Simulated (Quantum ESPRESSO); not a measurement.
# LiF, rock salt type, strained in the (001) plane, stepped through biaxial strain in the plane, part 5 of 6

What law, if any, do the results for LiF, rock salt type, strained in the (001) plane follow against biaxial strain in the plane?

Quantum ESPRESSO 7.5; plane-wave DFT, PBE, GBRV ultrasoft pseudopotentials.

So far. Step 6 (Relaxing cell and ions, -3 %):  The last row is no step: it is a fresh SCF in the final cell with a new plane-wave basis, -0 meV from the row before.

The structure was built from a prototype and need not be the compound's stable phase.

### Step 9. Relaxing cell and ions, 3 %

Contents of m7.relax.in:

```
&control
  prefix = 'm7.relax'
  outdir = './out'
  pseudo_dir = './pseudo'
  nstep = 40
  forc_conv_thr = 0.001
  calculation = 'vc-relax'
/
&system
  ibrav = 0
  nat = 4
  ntyp = 2
  ecutwfc = 50
  ecutrho = 250
  occupations = 'fixed'
/
&electrons
  conv_thr = 1e-10
  mixing_beta = 0.6
  electron_maxstep = 120
/
&ions
/
&cell
  cell_dofree = 'z'
  press_conv_thr = 0.3
/
ATOMIC_SPECIES
  Li  6.9400  li_pbe_v1.4.uspp.F.UPF
  F   18.9984  f_pbe_v1.4.uspp.F.UPF
CELL_PARAMETERS angstrom
  2.96127403093000 0.00000000000000 0.00000000000000
  0.00000000000000 2.96127403093000 0.00000000000000
  0.00000000000000 0.00000000000000 4.06582730600000
ATOMIC_POSITIONS crystal
  Li  0.000000000000 0.000000000000 0.000000000000
  F   0.500000000000 0.500000000000 0.000000000000
  Li  0.500000000000 0.500000000000 0.500000000000
  F   0.000000000000 0.000000000000 0.500000000000
K_POINTS automatic
  8 8 6 0 0 0
```

Command:

```bash
OMP_NUM_THREADS=1 mpirun -n 4 pw.x -nk 4 -in m7.relax.in > m7.relax.out
```

Log:

```text
[banner, memory and clock lines left out]
Program PWSCF v.7.5 starts
[...]
Message from routine setup:
[...]
number of electrons       =        20.00
     number of Kohn-Sham states=           10
     kinetic-energy cutoff     =      50.0000  Ry
     charge density cutoff     =     250.0000  Ry
[...]
number of k points=    60
[...]
Dense  grid:    16043 G-vectors     FFT dimensions: (  30,  30,  40)
[...]
Starting wfcs are   18 randomized atomic wfcs
[...]
estimated scf accuracy    <       0.06775655 Ry
[...]
estimated scf accuracy    <       0.01030752 Ry
[...]
estimated scf accuracy    <       0.00109630 Ry
[...]
estimated scf accuracy    <       0.00013081 Ry
[...]
estimated scf accuracy    <       0.00004848 Ry
[...]
estimated scf accuracy    <       0.00000091 Ry
[...]
estimated scf accuracy    <       0.00000103 Ry
[...]
estimated scf accuracy    <       0.00000050 Ry
[...]
estimated scf accuracy    <       0.00000002 Ry
[...]
estimated scf accuracy    <          4.7E-09 Ry
[...]
highest occupied level (ev):     0.2341
!    total energy              =    -126.72821923 Ry
     estimated scf accuracy    <          3.1E-11 Ry
[...]
one-electron contribution =     -57.85738360 Ry
     hartree contribution      =      36.46158802 Ry
     xc contribution           =     -25.80008486 Ry
     ewald contribution        =     -79.53233880 Ry
     convergence has been achieved in  11 iterations
[...]
Total force =     0.000000     Total SCF correction =     0.000000
[...]
estimated scf accuracy    <       0.00000209 Ry
[...]
estimated scf accuracy    <       0.00000031 Ry
[...]
estimated scf accuracy    <       0.00000002 Ry
[...]
estimated scf accuracy    <          1.3E-09 Ry
[...]
estimated scf accuracy    <          2.3E-09 Ry
[...]
estimated scf accuracy    <          1.5E-10 Ry
[...]
highest occupied level (ev):     0.2683
!    total energy              =    -126.72838856 Ry
     estimated scf accuracy    <          1.1E-12 Ry
[...]
one-electron contribution =     -57.67533767 Ry
     hartree contribution      =      36.39382268 Ry
     xc contribution           =     -25.80388550 Ry
     ewald contribution        =     -79.64298807 Ry
     convergence has been achieved in   7 iterations
[...]
Total force =     0.000000     Total SCF correction =     0.000000
[...]
WARNING: bfgs curvature condition failed, Theta= 0.962
[...]
estimated scf accuracy    <       0.00000249 Ry
[...]
estimated scf accuracy    <       0.00000036 Ry
[...]
estimated scf accuracy    <       0.00000002 Ry
[...]
estimated scf accuracy    <          1.3E-09 Ry
[...]
estimated scf accuracy    <          1.6E-09 Ry
[...]
estimated scf accuracy    <          1.0E-11 Ry
[...]
estimated scf accuracy    <          2.9E-12 Ry
[...]
highest occupied level (ev):     0.3062
!    total energy              =    -126.72853760 Ry
     estimated scf accuracy    <          6.6E-13 Ry
[...]
one-electron contribution =     -57.47572851 Ry
     hartree contribution      =      36.31988632 Ry
     xc contribution           =     -25.80817800 Ry
     ewald contribution        =     -79.76451741 Ry
     convergence has been achieved in   8 iterations
[...]
Total force =     0.000000     Total SCF correction =     0.000000
[...]
estimated scf accuracy    <       0.00000556 Ry
[...]
estimated scf accuracy    <       0.00000079 Ry
[...]
estimated scf accuracy    <       0.00000002 Ry
[...]
estimated scf accuracy    <          3.7E-09 Ry
[...]
estimated scf accuracy    <          4.8E-09 Ry
[...]
estimated scf accuracy    <          1.9E-12 Ry
[...]
estimated scf accuracy    <          3.2E-12 Ry
[...]
estimated scf accuracy    <          1.1E-12 Ry
[...]
highest occupied level (ev):     0.3638
!    total energy              =    -126.72868251 Ry
     estimated scf accuracy    <          2.1E-13 Ry
[...]
one-electron contribution =     -57.17754511 Ry
     hartree contribution      =      36.21011413 Ry
     xc contribution           =     -25.81482254 Ry
     ewald contribution        =     -79.94642900 Ry
     convergence has been achieved in   9 iterations
[...]
Total force =     0.000000     Total SCF correction =     0.000000
[...]
estimated scf accuracy    <       0.00000527 Ry
[...]
estimated scf accuracy    <       0.00000075 Ry
[...]
estimated scf accuracy    <       0.00000002 Ry
[...]
estimated scf accuracy    <          4.3E-09 Ry
[...]
estimated scf accuracy    <          8.3E-09 Ry
[...]
estimated scf accuracy    <          4.3E-12 Ry
[...]
estimated scf accuracy    <          4.7E-12 Ry
[...]
estimated scf accuracy    <          1.2E-12 Ry
[...]
highest occupied level (ev):     0.4207
!    total energy              =    -126.72872513 Ry
     estimated scf accuracy    <          4.2E-14 Ry
[...]
one-electron contribution =     -56.88888126 Ry
     hartree contribution      =      36.10463637 Ry
     xc contribution           =     -25.82152791 Ry
     ewald contribution        =     -80.12295233 Ry
     convergence has been achieved in   9 iterations
[...]
Total force =     0.000000     Total SCF correction =     0.000000
[...]
estimated scf accuracy    <       0.00000004 Ry
[...]
estimated scf accuracy    <          5.9E-09 Ry
[...]
estimated scf accuracy    <          8.1E-11 Ry
[...]
estimated scf accuracy    <          3.7E-11 Ry
[...]
estimated scf accuracy    <          4.8E-11 Ry
[...]
estimated scf accuracy    <          4.8E-12 Ry
[...]
highest occupied level (ev):     0.4156
!    total energy              =    -126.72872551 Ry
     estimated scf accuracy    <          7.9E-14 Ry
[...]
one-electron contribution =     -56.91418902 Ry
     hartree contribution      =      36.11385244 Ry
     xc contribution           =     -25.82092913 Ry
     ewald contribution        =     -80.10745981 Ry
     convergence has been achieved in   7 iterations
[...]
Total force =     0.000000     Total SCF correction =     0.000000
[...]
number of electrons       =        20.00
     number of Kohn-Sham states=           10
     kinetic-energy cutoff     =      50.0000  Ry
     charge density cutoff     =     250.0000  Ry
[...]
number of k points=    60
[...]
Dense  grid:    15721 G-vectors     FFT dimensions: (  30,  30,  40)
[...]
Starting wfcs are   18 randomized atomic wfcs
[...]
estimated scf accuracy    <       0.06797002 Ry
[...]
estimated scf accuracy    <       0.01264689 Ry
[...]
estimated scf accuracy    <       0.00124833 Ry
[...]
estimated scf accuracy    <       0.00022305 Ry
[...]
estimated scf accuracy    <       0.00003294 Ry
[...]
estimated scf accuracy    <       0.00000255 Ry
[...]
estimated scf accuracy    <       0.00000105 Ry
[...]
estimated scf accuracy    <       0.00000072 Ry
[...]
estimated scf accuracy    <       0.00000006 Ry
[...]
estimated scf accuracy    <       0.00000003 Ry
[...]
estimated scf accuracy    <          4.4E-10 Ry
[...]
estimated scf accuracy    <          2.0E-10 Ry
[...]
estimated scf accuracy    <          7.6E-12 Ry
[...]
estimated scf accuracy    <          7.5E-12 Ry
[...]
estimated scf accuracy    <          7.7E-12 Ry
[...]
estimated scf accuracy    <          5.0E-12 Ry
[...]
```

The job ended after 17 s (4 MPI ranks of Intel Xeon Platinum 8488C (Sapphire Rapids), shared host; peak memory 0.27 GiB).

Relaxation path:

```csv
step,energy less that of the first step (eV),largest force (eV/Å),volume (Å³)
1,0.0000,0.0000,35.65
2,-0.0023,0.0000,35.50
3,-0.0043,0.0000,35.33
4,-0.0063,0.0000,35.07
5,-0.0069,0.0000,34.82
6,-0.0069,0.0000,34.84
7,-0.0068,0.0000,34.84
```

```csv
"conventional cell, symmetrised",before,after,change
a (Å),2.961,2.961,+0.0 %
b (Å),2.961,2.961,+0.0 %
c (Å),4.066,3.973,-2.3 %
volume (Å³/atom),8.91,8.71,-2.3 %
```

Final coordinates:

```xyz
4
Lattice="2.9613 0.0000 0.0000 0.0000 2.9613 0.0000 0.0000 0.0000 3.9730" Properties=species:S:1:pos:R:3 pbc="T T T"
Li    0.0000    0.0000    0.0000
F     1.4806    1.4806    0.0000
Li    1.4806    1.4806    1.9865
F     0.0000    0.0000    1.9865
```

 The last row is no step: it is a fresh SCF in the final cell with a new plane-wave basis, +0 meV from the row before.

Read from the output:

- free energy: -1724.2321 eV
- valence top, on the run's zero: 0.4157 eV

### Step 10. SCF with pw.x, 3 %

Contents of m7.scf.in:

```
&control
  prefix = 'm7.scf'
  outdir = './out'
  pseudo_dir = './pseudo'
  calculation = 'scf'
  tprnfor = .true.
/
&system
  ibrav = 0
  nat = 4
  ntyp = 2
  ecutwfc = 40
  ecutrho = 200
  occupations = 'fixed'
  nbnd = 14
/
&electrons
  conv_thr = 1e-09
  mixing_beta = 0.6
  electron_maxstep = 120
/
ATOMIC_SPECIES
  Li  6.9400  li_pbe_v1.4.uspp.F.UPF
  F   18.9984  f_pbe_v1.4.uspp.F.UPF
CELL_PARAMETERS angstrom
  2.96127403100000 0.00000000000000 0.00000000000000
  0.00000000000000 2.96127403100000 0.00000000000000
  0.00000000000000 0.00000000000000 3.97298087800000
ATOMIC_POSITIONS crystal
  Li  0.000000000000 0.000000000000 0.000000000000
  F   0.500000000000 0.500000000000 0.000000000000
  Li  0.500000000000 0.500000000000 0.500000000000
  F   0.000000000000 0.000000000000 0.500000000000
K_POINTS automatic
  8 8 6 0 0 0
```

Command:

```bash
OMP_NUM_THREADS=1 mpirun -n 4 pw.x -nk 4 -in m7.scf.in > m7.scf.out
```

Log:

```text
[banner, memory and clock lines left out]
Program PWSCF v.7.5 starts
[...]
Message from routine setup:
[...]
number of electrons       =        20.00
     number of Kohn-Sham states=           14
     kinetic-energy cutoff     =      40.0000  Ry
     charge density cutoff     =     200.0000  Ry
[...]
number of k points=    60
[...]
Dense  grid:    11201 G-vectors     FFT dimensions: (  25,  25,  36)
[...]
Starting wfcs are   18 randomized atomic wfcs
[...]
estimated scf accuracy    <       0.06649001 Ry
[...]
estimated scf accuracy    <       0.01278483 Ry
[...]
estimated scf accuracy    <       0.00189388 Ry
[...]
estimated scf accuracy    <       0.00002134 Ry
[...]
estimated scf accuracy    <       0.00001217 Ry
[...]
estimated scf accuracy    <       0.00000020 Ry
[...]
estimated scf accuracy    <       0.00000026 Ry
[...]
highest occupied, lowest unoccupied level (ev):     0.4151    8.8874
!    total energy              =    -126.72829679 Ry
     estimated scf accuracy    <          4.8E-10 Ry
[...]
one-electron contribution =     -56.91277300 Ry
     hartree contribution      =      36.11282341 Ry
     xc contribution           =     -25.82088737 Ry
     ewald contribution        =     -80.10745982 Ry
     convergence has been achieved in   8 iterations
[...]
Total force =     0.000000     Total SCF correction =     0.000000
[...]
```

The job ended after 3.5 s (4 MPI ranks; peak memory 0.24 GiB).

This step gave:

* free energy: -1724.2263 eV
* valence top, on the run's zero: 0.4151 eV
* conduction bottom, on the run's zero: 8.887 eV
* gap by band count: 8.472 eV

### Step 11. Complex band structure, 3 %

Contents of m7.cbs.in:

```
&inputcond
  outdir = './out'
  prefixl = 'm7.scf'
  band_file = 'm7.cbs'
  ikind = 0
  ewind = 4.0
  epsproj = 1e-05
  nz1 = 7
  energy0 = 10.95
  denergy = -0.15
/
3
  0.00000000 0.00000000 1.00000000
  0.50000000 0.00000000 1.00000000
  0.50000000 0.50000000 1.00000000
81
```

Command:

```bash
OMP_NUM_THREADS=1 mpirun -n 4 pwcond.x -in m7.cbs.in > m7.cbs.out
```

Log:

```text
[banner, memory and clock lines left out]
Program PWCOND v.7.5 starts
[citation notice left out]

[...]
./out/m7.scf.save/

     IMPORTANT: XC functional enforced from input :
     Exchange-correlation= PBE
                           (   1   4   3   4   0   0   0)
     Any further DFT definition will be discarded
     Please, verify this is what you really want

     Reading collected, re-writing distributed wavefunctions

===== INPUT FILE containing the left lead =====

     GEOMETRY:

     lattice parameter (alat)  =       5.5960  a.u.
[...]
0.1651966   0.0000000  -0.9000000
  -0.3189085   0.0000000  -0.9000000
  -0.3202670  -0.0000000  -0.9000000

---  E-Ef =   -1.0500000  k =    0.5000000   0.5000000
---  ie =         81  ik =          3
 Nchannels of the left tip =            4
 Right moving states:
   k1(2pi/a)   k2(2pi/a)   E-Ef (eV)
   0.0539120   0.0000000  -1.0500000
   0.0575022  -0.0000000  -1.0500000
  -0.2364348   0.0000000  -1.0500000
  -0.2364348   0.0000000  -1.0500000
 Left moving states:
   k1(2pi/a)   k2(2pi/a)   E-Ef (eV)
  -0.0539120   0.0000000  -1.0500000
  -0.0575023  -0.0000000  -1.0500000
   0.2364348   0.0000000  -1.0500000
   0.2364348   0.0000000  -1.0500000

[...]
```

Wall time 25 s (4 MPI ranks); peak memory 0.22 GiB; 98 s of CPU time.

K across = (0, 0) in the cell's reciprocal vectors; values within 0.0025 1/Å of each other count once, columns are sorted by size at each energy, a dash where no further value was kept. Im kz of the slowest decaying states against energy, zero at the highest filled level of the SCF mesh:

```csv
energy (eV),decay 1 (Å⁻¹),decay 2 (Å⁻¹),decay 3 (Å⁻¹)
-1.050,0.104,1.37,1.88
-0.450,1.35,1.80,2.06
0.000,0.248,1.34,1.73
0.450,0.51,0.613,1.34
1.050,0.716,0.879,1.44
1.500,0.827,1.01,1.41
1.950,0.906,1.12,1.37
2.550,0.952,1.25,1.35
3.000,0.953,1.34,1.35
3.450,0.938,1.34,1.47
4.050,0.902,1.33,1.58
4.500,0.867,1.33,1.58
4.950,0.827,1.32,1.58
5.550,0.764,1.32,1.57
6.000,0.71,1.31,1.56
6.450,0.648,1.30,1.55
7.050,0.551,1.29,1.51
7.500,0.459,1.28,1.47
7.950,0.34,1.27,1.43
8.550,1.26,1.37,1.49
9.000,1.24,1.33,1.48
9.450,1.23,1.28,1.46
10.050,1.21,1.22,1.43
10.500,1.17,1.20,1.41
```

(Part 5 of 6 ends here.)

[Logs are printed without paths, hosts, clocks, repeated set-up lines and the standing remarks that a program may print on its own settings, such as how far it seeks lower states.]

[Hosts, paths, dates, database ids (printed as entryN), source tags and the programs' standing remarks are cut or masked in the printed files.]

[Maps of the electrostatic potential energy from the unnamed code leave out the sawtooth potential of an applied field or a dipole correction, so their vacuum need not be flat; planar profiles and work functions include it.]
